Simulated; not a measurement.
# How strongly the parts of phosphorene, 3 layers, N on P sites (72 atoms) bind: runs compared

How much energy holds the two parts of phosphorene, 3 layers, N on P sites (72 atoms) together, how does it fall off with distance, and how much does it hang on the functional?

Computed with an electronic-structure code: Kohn-Sham DFT, LDA, PAW (set soft_2), plane waves.

### 1. The cell as built

The cell holds 72 atoms: 48 P and 24 N. Its edges and angles: a = 10.340 Å, b = 9.102 Å, c = 29.176 Å, α = 90.0°, β = 90.0°, γ = 90.0°. It derives from P (phosphorene) and N. 3 layers of phosphorene (a = 3.314 Å), 3 x 2 cells, biaxial strain +4 %, every second layer slid by 0.500 of a1; facing planes 3.38, 3.4 Å apart; 16 Å of vacuum; 24 of 72 P replaced by N at random; displaced by a Gaussian of 0.02 Å. Regions: layer 1, 24 atoms (18 P and 6 N); layer 2, 24 atoms (9 N and 15 P); layer 3, 24 atoms (9 N and 15 P). Vacuum lies along c.

### 2. The reference run

The reference is a single point at the end of the relaxation.

The parts (lower: layer 1 and layer 2 and upper: layer 3) keep their atoms where they stand in it, and shifted cells move the upper part rigidly.

Its input, with most atom lines left out:

```yaml
crystal:
  lattice:
    - [10.3397, 0.0, 0.0]
    - [0.0, 9.1021, 0.0]
    - [0.0, 0.0, 29.176]
  atoms:
    - { symbol: P, position: [0.06134, 0.25033, 0.41025] }
    - { symbol: P, position: [0.10957, 0.83813, 0.36899] }
    - { symbol: "N", position: [0.34459, 0.22112, 0.37202] }
    - { symbol: P, position: [0.34215, 0.37987, 0.34691] }
    - { symbol: P, position: [0.0529, 0.63251, 0.40704] }
    - { symbol: P, position: [0.07655, 0.43924, 0.35932] }
    - { symbol: P, position: [0.27561, 0.54624, 0.40224] }
    [... atom lines 8 to 72 left out ...]
kpoints:
  mp_grid: { grid: [1, 2, 1] }
hamiltonian:
  xc: lda
scf:
  occupations: { method: fermi_dirac, width: 0.05 }
output:
  forces: true
  populations: intrinsic
  dos:
    method: { smearing: { sigma: 0.08 } }
    de: 0.1
    projected:
      site_lists:
        "N": ["N"]
        P: [P]
        layer_1: [0, 1, 2, 3, 4, 5, 6, 7, 8, 9, 10, 11, 12, 13, 14, 15, 16, 17, 18, 19, 20, 21, 22, 23]
        layer_2: [24, 25, 26, 27, 28, 29, 30, 31, 32, 33, 34, 35, 36, 37, 38, 39, 40, 41, 42, 43, 44, 45, 46, 47]
        layer_3: [48, 49, 50, 51, 52, 53, 54, 55, 56, 57, 58, 59, 60, 61, 62, 63, 64, 65, 66, 67, 68, 69, 70, 71]
  eigenvalues: true
  write_density: true
  write_potential: true
  volumetric_format: npy
  elf: true
```

| Quantity | Value |
| --- | --- |
| free energy per atom | -608.4327 eV/atom |
| r.m.s. force component | 0.01337 eV/Å |

Levels near the Fermi energy are neither full nor empty under the smearing, so no gap is quoted.

### 3. The runs

Each row is one run, on 4 threads of Arm Neoverse N1, shared host. The free energy is the program's total, comparable only between runs with the same functional, potentials and atoms, or as a whole against its parts.

| run | atoms | outcome | ionic steps, all passes | free energy (eV) | time | host memory (GiB) |
| --- | --- | --- | --- | --- | --- | --- |
| Single point at the start | 72 | converged | - | -43714.718 | 66 s | 6.5 |
| Relaxation | 72 | stopped at the step limit | 120 | -43807.152 | 84 min | 6.7 |
| Single point at the relaxed geometry | 72 | converged | - | -43807.152 | 2 min | 6.6 |
| The lower part alone | 48 | converged | - | -29555.465 | 60 s | 4.7 |
| The upper part alone | 24 | converged | - | -14249.557 | 24 s | 2.8 |
| Upper part moved by +0.3 Å | 72 | converged | - | -43806.915 | 60 s | 6.6 |
| Upper part moved by -0.3 Å | 72 | converged | - | -43806.588 | 82 s | 6.6 |
| Upper part moved by +0.8 Å | 72 | converged | - | -43806.226 | 62 s | 6.6 |
| Upper part moved by +1.6 Å | 72 | converged | - | -43805.465 | 66 s | 6.6 |
| Upper part moved by +3 Å | 72 | converged | - | -43805.072 | 70 s | 6.6 |
| Whole cell, r2SCAN+rVV10 | 72 | converged | - | -45629.203 | 7.1 min | 11 |
| Lower part, r2SCAN+rVV10 | 48 | converged | - | -30791.898 | 7.5 min | 11 |
| Upper part, r2SCAN+rVV10 | 24 | converged | - | -14835.322 | 5.4 min | 9.3 |
| Whole cell, PBE | 72 | converged | - | -45472.029 | 55 s | 6.7 |
| Lower part, PBE | 48 | converged | - | -30685.366 | 37 s | 4.8 |
| Upper part, PBE | 24 | converged | - | -14786.591 | 16 s | 2.9 |
| Whole cell, r2SCAN+D4 | 72 | converged | - | -45667.080 | 2.8 min | 12 |
| Lower part, r2SCAN+D4 | 48 | converged | - | -30817.567 | 2.5 min | 9.5 |
| Upper part, r2SCAN+D4 | 24 | converged | - | -14847.568 | 91 s | 7.3 |

In some runs the program notes that the exchange-correlation potential is rough where the density is thin and it cut back its work space to fit the memory limit.

### 4. Interaction energy

Whole cell less its two parts, each frozen at the geometry of the whole and solved in the same cell with the same functional, so that energy zeros cancel. The upper part is 'layer 3' and the lower part 'layer 1 and layer 2'. The nearest atoms of the two parts stand 2.38 Å apart. The face is 94.11 Å².

| functional | interaction energy (eV) | of it, the added dispersion term (eV) | per area (meV/Å²) | per area (J/m²) | per atom of the upper part (meV) |
| --- | --- | --- | --- | --- | --- |
| LDA | -2.130 | - | -22.6 | -0.36 | -88.7 |
| r2SCAN+rVV10 | -1.984 | - | -21.1 | -0.34 | -82.7 |
| PBE | -0.072 | - | -0.8 | -0.01 | -3.0 |
| r2SCAN+D4 | -1.946 | -1.256 | -20.7 | -0.33 | -81.1 |

### 5. Energy against separation

The upper part is moved rigidly along the normal from its place in the reference.

| shift (Å) | energy change (eV) | per area (meV/Å²) | share of the binding lost (%) |
| --- | --- | --- | --- |
| -0.3 | 0.565 | 6.00 | - |
| +0.0 | 0.000 | 0.00 | - |
| +0.3 | 0.237 | 2.52 | 11 |
| +0.8 | 0.926 | 9.84 | 43 |
| +1.6 | 1.687 | 17.92 | 79 |
| +3.0 | 2.080 | 22.10 | 98 |

### 6. Levels of whole and parts

| cell | gap (eV) | vacuum level at the upper face, over the highest filled level, or over E_F where no gap is given (eV) | moment (μB) |
| --- | --- | --- | --- |
| whole | - | 5.11 | no spin |
| lower part | - | 4.89 | no spin |
| upper part | 0.739 | 5.42 | no spin |

A dash marks a cell without a clear gap, or without a flat potential in the vacuum.

### 7. Findings

The parts bind with 22.6 meV/Å² (2.13 eV for the cell) at the level LDA, the size of van der Waals binding between sheets. At this one geometry the functionals range from -22.6 (LDA) to -0.8 meV/Å² (PBE). The curvature over ±0.3 Å is 1.5×10²⁰ N/m³, and the energy rises faster on the near side. At +3.0 Å, 98 % of the binding is lost.

**Limits.** The functionals run at their own default cutoffs. The k-mesh is coarse for these cells; its error cancels only in part between whole and parts. The parts are frozen, so the energy of their deformation isn't counted. The relaxation stopped at its limit, so the geometry called relaxed here isn't at a minimum. No correction is made for dipoles across the vacuum, and the parts also feel their periodic images through it.

The DFT runs together took 2 h of wall time.

[Logs are printed without paths, hosts, clocks, repeated set-up lines and the standing remarks that a program may print on its own settings, such as how far it seeks lower states.]

[Hosts, paths, dates, database ids (printed as entryN), source tags and the programs' standing remarks are cut or masked in the printed files.]
